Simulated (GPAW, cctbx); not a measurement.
## NiS: deformation density and structure factors from DFT

Question: by how much does bonding change the X-ray structure factors of NiS, how firmly does DFT give the change, and what does a routine refinement make of it?

The structure was built from the NiAs structure type, with a starting volume within about 10 % of a database entry's, and then relaxed; it need not be the stable form. All numbers below are calculated.

**1. Find the equilibrium geometry**

The density hangs on the geometry, so cell and atoms are relaxed first, with the symmetry held. The cutoff is set higher than for the density because stress converges slowly with plane waves.

Settings: GPAW 26.7.0, PBE, 570 eV, 5×5×3 k-points (along the axes of the calculation cell), Fermi–Dirac width 0.05 eV, spin-polarised, BFGS to 0.03 eV/Å.

```text
cell
1.0
     3.595307708    0.000000000    0.000000000
    -1.797653854    3.113627810    0.000000000
     0.000000000    0.000000000    5.341085286
Ni S
2 2
Direct
0.000000000 0.000000000 0.000000000
0.000000000 0.000000000 0.500000000
0.333333333 0.666666667 0.250000000
0.666666667 0.333333333 0.750000000
```

```console
$ OMP_NUM_THREADS=1 mpirun -n 4 gpaw python run.py > gpaw.log
```

```text
BFGS:    0      -23.531858        1.055567
BFGS:    1      -23.574901        0.957583
BFGS:    2      -23.740732        0.219768
BFGS:    3      -23.747176        0.037684
BFGS:    4      -23.747189        0.032350
BFGS:    5      -23.747201        0.033391
BFGS:    6      -23.746475        0.072502
BFGS:    7      -23.747426        0.024254
cell  3.4672 3.4672 5.1830  90.00 90.00 120.00
volume 53.960 A^3, largest force 0.000 eV/A, largest stress 0.29 GPa
```

After 7 steps the volume has changed by -9.8 % and the energy by -0.216 eV; the largest stress left is 0.29 GPa. It took 1.7 min on 4 cores of Arm Neoverse N1 (shared host), peak memory 0.85 GiB.

Relaxed structure: P6_3/mmc (no. 194), a = 3.4672 Å, b = 3.4672 Å, c = 5.1830 Å, α = 90.00°, β = 90.00°, γ = 120.00°.

| atom | mult. | x | y | z |
| --- | --- | --- | --- | --- |
| Ni1 | 2 | 0 | 0 | 0 |
| S1 | 2 | 1/3 | 2/3 | 1/4 |

**2. Density and charge transfer**

X-rays see the whole electron density, so the PAW density is rebuilt with its core regions. Subtracting spherical free atoms from the same code cancels the cores and leaves the deformation density Δρ, the part due to bonding.

Settings: PBE, 450 eV, 6×6×4 k-points (along the axes of the calculation cell), Fermi–Dirac width 0.05 eV, spin-polarised; primitive cell of 4 atoms.

```console
$ OMP_NUM_THREADS=1 mpirun -n 4 gpaw python run.py > gpaw.log
```

```text
|iter:   1|       0s |  -24.174355 | +0.39 |       |  +3.0015|
|iter:   2|       1s |  -23.566688 | -1.35 | -0.94 |  +2.8903|
|iter:   3|       3s |  -23.349305 | -1.91 | -1.04 |  +2.3199|
...
|iter:  12|      20s |  -23.694976c| -6.37 | -3.68 |  +0.0048|
|iter:  13|      22s |  -23.694979c| -6.97 | -3.97 |  +0.0003|
|iter:  14|      24s |  -23.694980c| -8.27c| -4.35c|  -0.0000|
```

```text
grid (36, 36, 54)  electrons 88.000  moved by bonding 0.815 e
deformation density beyond 0.5 A of the nuclei: max 0.390, min -0.330 e/A^3
atom        x       y       z   Voronoi charge  moment
Ni1    0.0000  0.0000  0.0000     -0.061       0.01
Ni2    0.0000  0.0000  0.5000     -0.061      -0.01
S 3    0.3333  0.6667  0.2500      0.061       0.00
S 4    0.6667  0.3333  0.7500      0.061       0.00
mean inner potential of superposed free atoms 20.365 V
total magnetic moment -0.000 muB
```

Deformation density in a plane through the shortest contact of the Ni atom at the origin, in 0.01 e/Å³ (clipped at ±99); x from -1.6 to 4.0 Å, y from 2.4 down to -2.4 Å:

```text
 -1   6   5   .   .   .  -4  -1  -2  -2  -2  -1   2   5   4   1
  0   3   1  -4   .  -4  -3  -2  -2  -2  -2  -1   0   2  -1  -2
 -1   0   0   2   5   4   1  -1  -2  -2  -2  -1  -1  -1   1   2
  0  -1   0   3   5   4   0  -1  -2  -2  -2  -1   1   1  -1  -1
  0   0  -1  -1  -5  -3  -1  -1   0  -1  -4  -2   3   3   1   0
  2   3  -1  11   .  18   0   1   4   1  -6   .   0   2   0  -1
  6   6  -4 -42   .   . -14   2   7   3   .   .  -6  -3  -1  -2
  3   3  -1   9   .   8   2   1   3   0  -4   .  -3  -2  -2  -2
  0   0  -1  -2  -5  -3  -1  -1   0   0   3   6   3   0  -2  -2
 -2  -2  -1   2   5   5   1  -1  -1   0   4   5   3   0  -1  -2
 -2  -2  -1   2   5   4   1   0   0  -1  -1  -6  -2  -1   0   0
 -2  -2  -2  -4  -2   .  -3   3   3  -1  18   .  24  -2   2   4
 -2  -1  -2  -5   .   .   0   6   5  -6   .   .   .  -8   4   7
```

Atoms in or within 0.15 Å of the plane: Ni (0.0, 0.0), Ni (2.5, -2.4), S (-0.1, 2.4), S (2.4, 0.0), S (0.1, -2.4) Å. Dots mark points within about 0.45 Å of a nucleus; large values next to them are atomic features.

Ni gains most (-0.06 e) and S loses most (+0.06 e), which isn't the order of electronegativity: valence and coordination count too, and Voronoi cells cut space at the midplane whatever the atoms' sizes. Such charges fall far short of formal ones, since overlapping free atoms already put density on their neighbours. Along the shortest contact from the Ni atom at the map's origin, Ni–S at 2.38 Å, Δρ is +0.05 e/Å³ at the midpoint and highest, +0.07, 1.42 Å from Ni (points within 0.5 Å of a nucleus left out): a modest build-up. At the midpoints of other shortest contacts it is 0.00 (Ni–Ni, 2.59 Å) and -0.01 (S–S, 3.27 Å) e/Å³. Point values carry grid noise of about 0.01 e/Å³. The moments given at the start die out. The run needed 14 iterations, 36 s.

**3. From the density to structure factors**

The Fourier components of Δρ, added to those of the free atoms, give the static X-ray structure factors; the Mott–Bethe relation turns them into the Fourier components V of the potential that fast electrons feel.

```text
static structure factors of the conventional cell: F in electrons, V (Mott-Bethe) in volts
   h  k  l      d  |F| table  |F| free   |F| DFT   change   |V| free  |V| DFT  change %
   1  0  0  3.0027    34.647    34.567    34.885    0.318     4.161    3.917     -5.9
   1  0  1  2.5982    19.597    19.631    19.749    0.117     4.634    4.567     -1.5
   0  0  2  2.5915    22.203    22.022    22.257    0.235     1.128    0.994    -11.9
   1  0  2  1.9619    50.292    50.065    50.138    0.073     7.172    7.148     -0.3
   1  1  0  1.7336    56.618    56.411    56.401   -0.010     8.064    8.067      0.0
   2  0  0  1.5013    26.655    26.464    26.424   -0.039     2.592    2.599      0.3
   1  0  3  1.4975    14.841    14.854    14.795   -0.059     2.449    2.461      0.5
   2  0  1  1.4421    14.570    14.579    14.430   -0.150     2.320    2.346      1.1
   1  1  2  1.4409    17.527    17.354    17.475    0.121     1.172    1.151     -1.8
   2  0  2  1.2991    40.026    39.914    40.048    0.134     4.600    4.580     -0.4
   0  0  4  1.2957    47.949    47.835    47.850    0.014     5.728    5.726     -0.0
   1  0  4  1.1897    22.319    22.260    22.366    0.106     2.133    2.120     -0.6
   2  1  0  1.1349    21.390    21.353    21.480    0.127     2.040    2.026     -0.7
   2  0  3  1.1332    12.977    12.956    12.903   -0.053     1.610    1.616      0.4
```

The largest X-ray change is +0.32 e on 100, 0.9 % of |F|. For electrons V goes as (Z − F)/g², so a change of F counts against Z − F, which is small at low angle and wherever the atoms' terms cancel: |V| of 002 moves by -11.9 % (1.13 to 0.99 V) against +1.1 % in |F|. The last three rows still change by up to 0.13 e, so the effect has not died out in this range. The tabulated Hartree–Fock atoms differ from the free DFT atoms by up to 0.23 e, so the choice of reference atom matters too.

**4. How cheap can the run be?**

Cutoff and k-mesh: one is changed at a time, to find what the result needs.

| run | ΔF 100 (e) | ΔF 002 (e) | ΔF 201 (e) | q(Ni) (e) | moved (e) | time |
| --- | --- | --- | --- | --- | --- | --- |
| 450 eV 6×6×4 | +0.318 | +0.235 | -0.150 | -0.061 | 0.815 | 36 s |
| 250 eV 6×6×4 | +0.310 | +0.230 | -0.149 | -0.060 | 0.804 | 17 s |
| 350 eV 6×6×4 | +0.315 | +0.232 | -0.150 | -0.062 | 0.805 | 21 s |
| 750 eV 6×6×4 | +0.319 | +0.235 | -0.149 | -0.061 | 0.826 | 81 s |
| 450 eV 3×3×2 | +0.288 | +0.228 | -0.141 | -0.046 | 0.799 | 15 s |
| 450 eV 4×4×3 | +0.323 | +0.206 | -0.155 | -0.061 | 0.802 | 30 s |

Within 0.01 e of the base on all three: 250 eV 6×6×4, 350 eV 6×6×4 and 750 eV 6×6×4. The largest error, 0.030 e, comes with 450 eV 3×3×2. Times are from shared hosts.

**5. Refining ordinary atoms against data with bonding**

Routine crystallography fits spherical atoms. To see the bias, intensities are simulated from tabulated atoms plus the DFT change ΔF, so that bonding alone can misfit (2332 reflections of the full sphere, merged to the counts below, to 0.45 Å, 1 % proportional noise plus counting noise, assumed isotropic U as listed, Δρ smeared by the mean U) and refined with cctbx over different ranges.

```csv
range,data,R1,GooF,U Ni1 (true 0.0036),U S1 (true 0.0043),largest shift (Å),"Δρ max, min (e/Å³)"
all data,145,0.0042,1.64,0.0036,0.0043,0.0000,"0.44, -0.25"
"low resolution, d > 0.84",28,0.0044,1.91,0.0039,0.0045,0.0000,"0.09, -0.12"
"high order, d < 0.75",107,0.0040,1.51,0.0036,0.0043,0.0000,"0.33, -0.29"
"occupancies free, d > 0.7",45,0.0037,1.72,0.0038,0.0043,0.0000,"0.09, -0.09"
```

With all data GooF is 1.64, so the misfit of spherical atoms stands above the noise; the top residual peak lies 0.46 Å from Ni and 2.13 Å from Ni. No U is off by more than 3 s.u. at low resolution. Symmetry fixes every coordinate, so the shifts are zero by construction. With Ni1 held at 1 and the scale free, the other occupancies refine to S1 0.995(0.002), within three s.u. of full.

**6. Answer**

Bonding moves 0.81 e in the primitive cell of NiS and changes the structure factors of the conventional cell in the table above by at most 0.32 e (100, 0.9 %), and among reflections above 2 % of the strongest by up to 1.1 % (002). The shortest bond, Ni–S, has Δρ = +0.05 e/Å³ at its midpoint. Within 0.01 e of the base on all three: 250 eV 6×6×4, 350 eV 6×6×4 and 750 eV 6×6×4. The largest error, 0.030 e, comes with 450 eV 3×3×2. With all data GooF is 1.64, so the misfit of spherical atoms stands above the noise. Limits: static density, frozen cores, no spin–orbit coupling; no Hubbard U on Ni.

[Outputs are excerpts: Python notices, other lines and further rows are left out; steps that failed or that the build refused (PBEsol, TPSS) are not shown.]

[Logs are printed without paths, hosts, clocks, repeated set-up lines and the standing remarks that a program may print on its own settings, such as how far it seeks lower states.]
